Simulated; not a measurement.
# Al wire along [110], 12 atoms a period: bands by functional and under strain, part 2 of 3

What gap, if any, does the Al wire along [110], 12 atoms a period have, and how does it change with the functional and under strain?

DFT PBE, plane waves, PAW; relaxation of a wire's period (the session's first sound run).

So far. Step 2 (Relaxing the period): The cell's length comes to 2.731 Å with spin left out.

### 3. The perfect wire

This step: DFT PBE, plane waves, PAW; bands of a perfect wire.

At the relaxed period the bands are computed along the axis; those that cross an energy going forward count the channels that a perfect wire would open there.

Contents of input.yaml:

```yaml
crystal:
  lattice:
    - [14.88, 0.0, 0.0]
    - [0.0, 13.942, 0.0]
    - [0.0, 0.0, 2.7308377913]
  atoms:
    - { symbol: Al, position: [0.219112963, 0.438306789, 0.0] }
    - { symbol: Al, position: [0.501872502, 0.266834184, 0.0] }
    - { symbol: Al, position: [0.495428662, 0.463593038, 0.0] }
    - { symbol: Al, position: [0.784401348, 0.441723153, 0.0] }
    - { symbol: Al, position: [0.358466741, 0.351803774, 0.5] }
    - { symbol: Al, position: [0.347799261, 0.550436282, 0.5] }
    - { symbol: Al, position: [0.352309111, 0.739907022, 0.5] }
    - { symbol: Al, position: [0.640986404, 0.355644883, 0.5] }
    - { symbol: Al, position: [0.638458517, 0.549911751, 0.5] }
    - { symbol: Al, position: [0.649105918, 0.742612254, 0.5] }
    - { symbol: Al, position: [0.498304628, 0.666341817, 0.0] }
    - { symbol: Al, position: [0.785259322, 0.637689409, 0.0] }
kpoints:
  mp_grid: { grid: [1, 1, 30] }
  band_path: { path: ["Γ", Z], npoints: 50 }
scf:
  occupations: { method: fermi_dirac, width: 0.05 }
hamiltonian:
  xc: pbe
output:
  dos: { e_range: [-5, 4] }
  write_potential: true
  write_density: true
  volumetric_format: npy
  elf: true
```

The run is started by

```sh
$ dft run input.yaml --threads 8 --pin off --max-ram 16384MiB --backend cpu --events-out ev --progress --plain --runs-dir out
```

Numbers of over 12 decimals in the logs are rounded to 6 here.

What it wrote:

```text
[...]
Crystal: 12 atoms, lattice volume = 566.531 Å³
Basis set: ecut = 420 eV, 11159 PW (Γ)
Bands: 30, of which v1, the nominal top of the filled ones, is band 18 counted from 1 (17 counted from 0)
Symmetry: 2 space group operations
[...]
k-points: 16 of 30
[...]
SCF iter   1: F=—  HF=-6444.965623 eV  |F-HF|=—  |Δ(HF+E_count)|=         —  Δρ=2.14e-3  dr2=2.10e-1  ethr=1.77e-3  ⟨swp⟩=11.8  Hψ=3440  notcnv=0  defer=8
[...]
SCF iter   7: F=-6444.941765 eV  HF=-6444.941765 eV  |F-HF|=2.86e-9  |Δ(HF+E_count)|=   8.45e-8  Δρ=1.28e-6  dr2=2.07e-8  ethr=2.78e-10  ⟨swp⟩=16.2  Hψ=2013  notcnv=0
SCF 1 converged in 7 iterations: F = -6444.941765 eV  dr2 = 2.07e-8
[...]
NSCF: frozen V_eff on 51 k-points
WARN: The output density's exchange-correlation potential varies sharply where the density is thin. Do not read a vacuum level from v_tot or v_xc, or from such a field of the output density. On a cell that repeats whose density bears no net charge and no dipole along the vacuum's axis use v_es (v_loc + v_h of the components); under efield.dipole_correction with no amplitude use v_es + v_field, which holds any externa [...]
SCF converged after 7 iterations
Free energy (F): -6444.941765 eV
[...]
Internal energy: -6444.895991 eV  (E = F + TS)
E sigma→0 (E₀):  -6444.918878 eV
Entropy (-TS):   -0.045773 eV (-3.814 meV/atom)
Fermi energy:    0.379317 eV
[...]
--- Band table (eV; the first three rows and the last of 16) ---
  k-point 0: bands = [... 14 lower, -1.7044, -1.6320, -1.3263, -0.5400, 0.4685, 0.5296, 0.7188, 1.2600, ... 8 higher]
  k-point 1: bands = [... 14 lower, -1.6839, -1.6114, -1.3059, -0.5196, 0.4885, 0.5499, 0.7390, 1.2795, ... 8 higher]
  k-point 2: bands = [... 14 lower, -1.6227, -1.5496, -1.2446, -0.4582, 0.5484, 0.6107, 0.7998, 1.3373, ... 8 higher]
  k-point 15: bands = [... 14 lower, -0.7602, -0.5905, -0.0455, 0.2333, 0.6399, 0.6520, 0.9337, 1.0480, ... 8 higher]
```

Elapsed: 11 s, on 8 threads of Arm Neoverse V2, shared host; peak memory 1.4 GiB; 79 s of CPU time.

In the SCF lines HF is the Harris–Foulkes energy and dr2 the Hartree energy of the density residual, in eV; the loop may stop once dr2 is under the threshold and the program's other checks hold. Hψ counts applications of the Hamiltonian.

Numbers from this step:

```yaml
energy_at_zero_smearing: -6444.9189 eV
band_gap: 0 eV
```

Electronic bands along the path, in eV, zero at the Fermi level:

| point | band 15 | band 16 | band 17 | band 18 | band 19 | band 20 | band 21 | band 22 |
| --- | --- | --- | --- | --- | --- | --- | --- | --- |
| Γ | -2.08 | -2.01 | -1.71 | -0.92 | 0.09 | 0.15 | 0.34 | 0.88 |
| halfway | -0.97 | -0.87 | -0.59 | 0.01 | 0.27 | 0.98 | 1.24 | 1.35 |
| Z | -1.14 | -0.97 | -0.42 | -0.15 | 0.26 | 0.27 | 0.55 | 0.67 |

Valence density in the cb plane at fractional x = 0.348, with atoms of Al within 0.2 Å of it. It is the smooth field of the valence electrons, not physical close to the nuclei.

Ten even steps from '0' (0.00 e/Å³) to '9' (0.27 e/Å³), each cell a mean:
```
00000000000000
00000000000000
00000000000000
11112222222111
44555554555554
88886433346888
88875433345788
55667788877665
44567899987654
66677766677766
78875322235788
77776544456777
55567788877655
55567788877655
77777544457777
88875322235788
66666544456666
22233333333322
00001111111000
00000000000000
00000000000000
00000000000000
00000000000000
00000000000000
```
Columns run along c (2.7 Å), rows up along b (13.9 Å). Atoms in or near the plane, at fractional coordinates: Al at (0.50, 0.35), Al at (0.50, 0.55), Al at (0.50, 0.74).

ELF in the cb plane at fractional x = 0.348, with atoms of Al within 0.2 Å of it. It is the smooth field of the valence electrons, not physical close to the nuclei.

Ten even steps from '_' (0.00) to '@' (0.90), each cell a mean:
```
____________________________
______________..____________
------------======----------
############################
@@@@@@@@@@%%######%%@@@@@@@@
@@@@@@@@**::::--::::**@@@@@@
%%%%%%**--__::--::__--**%%%%
--====++**************++====
----==**##%%@@@@@@%%##**==--
++++******++======++******++
######++..__::--::__..++####
********==::......::==******
--====++++**********++++====
----====++**********++====--
******++==::......::==++****
%%%%%%**::__..::..__::**%%%%
####%%##**==--::--==**##%%##
====++++++++++++++++++++++==
......::::::::::::::::::....
____________________________
____________________________
____________________________
____________________________
____________________________
```
Columns run along c (2.7 Å), rows up along b (13.9 Å). Atoms in or near the plane, at fractional coordinates: Al at (0.50, 0.35), Al at (0.50, 0.55), Al at (0.50, 0.74).

Electrostatic potential energy in the cb plane at fractional x = 0.348, with atoms of Al within 0.2 Å of it. With pseudopotentials it is smooth inside the atoms' cores, unlike the true potential.

Values in eV, 24 rows by 14 columns, each cell a mean:
```
  4   4   4   4   4   4   4   4   4   4   4   4   4   4
  4   4   4   4   4   4   4   4   4   4   4   4   4   4
  4   4   4   4   4   4   3   3   3   4   4   4   4   4
  4   3   3   3   2   1   1   1   1   1   2   3   3   3
  2   1   0  -2  -6  -9 -11 -11 -11  -9  -6  -2   0   1
 -1  -2  -6 -13 -17 -15 -11 -10 -11 -15 -17 -13  -6  -2
 -1  -2  -7 -14 -18 -14  -9  -8  -9 -14 -18 -14  -7  -2
  1   1  -1  -4  -8 -11 -13 -13 -13 -11  -8  -4  -1   1
  2   2   1   0  -1  -3  -4  -5  -4  -3  -1   0   1   2
  0   0  -3  -7 -12 -15 -15 -15 -15 -15 -12  -7  -3   0
 -2  -3  -8 -16 -18 -12  -6  -5  -6 -12 -18 -16  -8  -3
  0  -1  -4 -10 -15 -16 -15 -13 -15 -16 -15 -10  -4  -1
  2   2   1   0  -2  -4  -6  -6  -6  -4  -2   0   1   2
  2   2   1   0  -2  -4  -6  -6  -6  -4  -2   0   1   2
  0  -1  -4 -10 -15 -16 -15 -14 -15 -16 -15 -10  -4  -1
 -1  -3  -8 -16 -18 -13  -8  -6  -8 -13 -18 -16  -8  -3
  0   0  -3  -7 -12 -15 -16 -15 -16 -15 -12  -7  -3   0
  3   2   2   1   0  -2  -3  -3  -3  -2   0   1   2   2
  4   4   3   3   3   3   3   3   3   3   3   3   3   4
  4   4   4   4   4   4   4   4   4   4   4   4   4   4
  4   4   4   4   4   4   4   4   4   4   4   4   4   4
  4   4   4   4   4   4   4   4   4   4   4   4   4   4
  4   4   4   4   4   4   4   4   4   4   4   4   4   4
  4   4   4   4   4   4   4   4   4   4   4   4   4   4
```
Columns run along c (2.7 Å; values clipped at the 3rd and 97th percentile), rows up along b (13.9 Å). Atoms in or near the plane, at fractional coordinates: Al at (0.50, 0.35), Al at (0.50, 0.55), Al at (0.50, 0.74).

Between Γ and Z the bands cross the Fermi level 6 times, so a perfect wire would conduct at least 6 G₀, with spin left out.

### 4. Levels at the same atoms, k-mesh 1×1×22

This step: DFT LDA, plane waves, PAW; bands of a perfect wire at the PBE geometry.

The atoms stay at the PBE geometry and the functional changes. At fixed atoms LDA and the gradient-corrected functionals usually give like bands; this run checks that. Against the first PBE run of this kind, the mesh along the wire has 22 points against 30.

input.yaml, as its differences from that of step 3:

```diff
@@ -19,3 +19,3 @@
 kpoints:
-  mp_grid: { grid: [1, 1, 30] }
+  mp_grid: { grid: [1, 1, 22] }
   band_path: { path: ["Γ", Z], npoints: 50 }
@@ -24,8 +24,2 @@
 hamiltonian:
-  xc: pbe
-output:
-  dos: { e_range: [-5, 4] }
-  write_potential: true
-  write_density: true
-  volumetric_format: npy
-  elf: true
+  xc: lda
```

What it wrote:

```text
[...]
Crystal: 12 atoms, lattice volume = 566.531 Å³
Basis set: ecut = 420 eV, 11159 PW (Γ)
Bands: 30, of which v1, the nominal top of the filled ones, is band 18 counted from 1 (17 counted from 0)
Symmetry: 2 space group operations
[...]
k-points: 12 of 22
[...]
SCF iter   1: F=—  HF=-6148.594869 eV  |F-HF|=—  |Δ(HF+E_count)|=         —  Δρ=2.91e-3  dr2=2.86e-1  ethr=1.77e-3  ⟨swp⟩=11.1  Hψ=2546  notcnv=0  defer=5
[...]
SCF iter   7: F=-6148.550178 eV  HF=-6148.550178 eV  |F-HF|=6.43e-9  |Δ(HF+E_count)|=   8.83e-8  Δρ=2.04e-6  dr2=5.02e-8  ethr=2.78e-10  ⟨swp⟩=15.2  Hψ=1788  notcnv=0
SCF 1 converged in 7 iterations: F = -6148.550178 eV  dr2 = 5.02e-8
[...]
SCF converged after 7 iterations
Free energy (F): -6148.550178 eV
[...]
Internal energy: -6148.511421 eV  (E = F + TS)
E sigma→0 (E₀):  -6148.530799 eV
Entropy (-TS):   -0.038757 eV (-3.230 meV/atom)
Fermi energy:    0.214280 eV
[...]
--- Band table (eV; the first three rows and the last of 12) ---
  k-point 0: bands = [... 14 lower, -1.8497, -1.7706, -1.4709, -0.6906, 0.2954, 0.3601, 0.5516, 1.0711, ... 8 higher]
  k-point 1: bands = [... 14 lower, -1.8119, -1.7323, -1.4330, -0.6527, 0.3327, 0.3977, 0.5892, 1.1075, ... 8 higher]
  k-point 2: bands = [... 14 lower, -1.6985, -1.6177, -1.3195, -0.5391, 0.4439, 0.5098, 0.7016, 1.2149, ... 8 higher]
  k-point 11: bands = [... 14 lower, -0.9271, -0.7616, -0.2357, 0.0253, 0.4448, 0.4634, 0.7643, 0.8664, ... 8 higher]
```

It took 8.3 s on 8 threads; peak memory 1.3 GiB.

This step gave:

| Quantity | Value |
| --- | --- |
| energy at zero smearing | -6148.5308 eV |

The electronic bands at the labelled points (eV, zero at the Fermi level):

| point | band 15 | band 16 | band 17 | band 18 | band 19 | band 20 | band 21 | band 22 |
| --- | --- | --- | --- | --- | --- | --- | --- | --- |
| Γ | -2.06 | -1.98 | -1.69 | -0.90 | 0.08 | 0.15 | 0.34 | 0.86 |
| halfway | -0.96 | -0.84 | -0.57 | 0.02 | 0.28 | 0.97 | 1.23 | 1.35 |
| Z | -1.14 | -0.98 | -0.45 | -0.19 | 0.23 | 0.25 | 0.55 | 0.65 |

Bands cross the Fermi level, as under PBE at the relaxed period.

### 5. Levels at the same atoms, k-mesh 1×1×22 (run 2)

This step: DFT PBEsol, plane waves, PAW; bands of a perfect wire at the PBE geometry.

The atoms stay at the PBE geometry and the functional changes. At fixed atoms LDA and the gradient-corrected functionals usually give like bands; this run checks that. Against the first PBE run of this kind, the mesh along the wire has 22 points against 30.

input.yaml, as its differences from that of step 4:

```diff
@@ -24,2 +24,2 @@
 hamiltonian:
-  xc: lda
+  xc: pbesol
```

What it wrote:

```text
[...]
Crystal: 12 atoms, lattice volume = 566.531 Å³
Basis set: ecut = 420 eV, 11159 PW (Γ)
Bands: 30, of which v1, the nominal top of the filled ones, is band 18 counted from 1 (17 counted from 0)
Symmetry: 2 space group operations
[...]
k-points: 12 of 22
[...]
--- Band table (eV; the first three rows and the last of 12) ---
  k-point 0: bands = [... 14 lower, -1.7507, -1.6650, -1.3695, -0.5800, 0.4139, 0.4769, 0.6728, 1.2169, ... 8 higher]
  k-point 1: bands = [... 14 lower, -1.7128, -1.6267, -1.3315, -0.5419, 0.4512, 0.5145, 0.7105, 1.2530, ... 8 higher]
  k-point 2: bands = [... 14 lower, -1.5991, -1.5119, -1.2176, -0.4280, 0.5624, 0.6269, 0.8231, 1.3593, ... 8 higher]
  k-point 11: bands = [... 14 lower, -0.8005, -0.6381, -0.0922, 0.1873, 0.5931, 0.6061, 0.8982, 1.0155, ... 8 higher]
[key lines of the parts left out:]
SCF converged after 7 iterations
Free energy (F): -6288.663085 eV
Fermi energy:    0.336785 eV
```

It took 8.3 s on 8 threads; peak memory 1.3 GiB.

Bands cross the Fermi level, as under PBE at the relaxed period.

### 6. Another level of theory, cutoff 500 eV, k-mesh 1×1×22

This step: DFT r2SCAN, plane waves, PAW; bands of a perfect wire at the PBE geometry.

The atoms stay at the PBE geometry and the functional changes. r2SCAN also reads the kinetic-energy density; it often gives larger moments and wider gaps than PBE, at a higher cost. Against the first PBE run of this kind, the cutoff is 500 eV against 420 and the mesh along the wire has 22 points against 30.

input.yaml, as its differences from that of step 5:

```diff
@@ -24,2 +24,2 @@
 hamiltonian:
-  xc: pbesol
+  xc: r2scan
```

What it wrote:

```text
[...]
Crystal: 12 atoms, lattice volume = 566.531 Å³
Basis set: ecut = 500 eV, 14253 PW (Γ), exchange–correlation on 480×432×80 points (64 copies of the dense FFT grid, shifted against one another)
Bands: 30, of which v1, the nominal top of the filled ones, is band 18 counted from 1 (17 counted from 0)
Symmetry: 2 space group operations
[...]
k-points: 12 of 22
[...]
--- Band table (eV; the first three rows and the last of 12) ---
  k-point 0: bands = [... 14 lower, -1.9294, -1.8056, -1.5063, -0.6564, 0.4308, 0.5047, 0.7143, 1.3430, ... 8 higher]
  k-point 1: bands = [... 14 lower, -1.8886, -1.7646, -1.4656, -0.6156, 0.4704, 0.5450, 0.7545, 1.3804, ... 8 higher]
  k-point 2: bands = [... 14 lower, -1.7663, -1.6419, -1.3435, -0.4933, 0.5882, 0.6654, 0.8747, 1.4895, ... 8 higher]
  k-point 11: bands = [... 14 lower, -0.8221, -0.6610, -0.0233, 0.3196, 0.7105, 0.7149, 0.9979, 1.1529, ... 8 higher]
[key lines of the parts left out:]
SCF converged after 7 iterations
Free energy (F): -6479.284668 eV
Fermi energy:    0.364582 eV
```

Wall time 18 s (8 threads); peak memory 2.3 GiB; 2.3 min of CPU time.

Bands cross the Fermi level, as under PBE at the relaxed period.

### 7. Levels at the same atoms, level HSE06, cutoff 420 eV

This step: DFT HSE06, plane waves, PAW; levels of a perfect wire at the PBE geometry.

The atoms stay at the PBE geometry and the functional changes. HSE06 mixes in a quarter of short-range exact exchange, which removes part of the self-interaction that closes gaps; it is dear, so the mesh is thinner and no path is run. Against the first PBE run of this kind, the mesh along the wire has 11 points against 30.

input.yaml, as its differences from that of step 6:

```diff
@@ -19,4 +19,3 @@
 kpoints:
-  mp_grid: { grid: [1, 1, 22] }
-  band_path: { path: ["Γ", Z], npoints: 50 }
+  mp_grid: { grid: [1, 1, 11] }
 scf:
@@ -24,2 +23,2 @@
 hamiltonian:
-  xc: r2scan
+  xc: hse06
```

What it wrote:

```text
[...]
Crystal: 12 atoms, lattice volume = 566.531 Å³
Basis set: ecut = 420 eV, 11159 PW (Γ)
Bands: 30, of which v1, the nominal top of the filled ones, is band 18 counted from 1 (17 counted from 0)
Symmetry: 2 space group operations
[...]
k-points: 6 of 11
[...]
SCF iter   1: F=—  HF=-6444.948616 eV  |F-HF|=—  |Δ(HF+E_count)|=         —  Δρ=2.36e-3  dr2=2.56e-1  ethr=1.77e-3  ⟨swp⟩=16.8  Hψ=1290  notcnv=3
[...]
--- Band table (eV; the first three rows and the last of 6) ---
  k-point 0: bands = [... 14 lower, -2.0711, -1.9668, -1.6385, -0.7453, 0.5808, 0.6479, 0.8777]
  k-point 1: bands = [... 14 lower, -1.8950, -1.7894, -1.4629, -0.5646, 0.7395, 0.8118, 1.0403]
  k-point 2: bands = [... 14 lower, -1.3735, -1.2596, -0.9392, -0.0301, 1.1598, 1.2918, 1.5146]
  k-point 5: bands = [... 14 lower, -1.2200, -0.5272, 0.1134, 0.2039, 0.4959, 0.7940, 1.0017]
  guard bands above this table: 9 of the run's 30 bands. The solve was not asked for them (output.publish_guard_bands: true or output.eigenvalues: true publishes all)
[key lines of the parts left out:]
Free energy (F): -6448.813983 eV
Fermi energy:    0.367587 eV
```

It took 27 s on 8 threads; peak memory 1.4 GiB; 3.2 min of CPU time.

(Part 2 of 3 ends here.)

[Logs are printed without paths, hosts, clocks, repeated set-up lines and the standing remarks that a program may print on its own settings, such as how far it seeks lower states.]

[Hosts, paths, dates, database ids (printed as entryN), source tags and the programs' standing remarks are cut or masked in the printed files.]
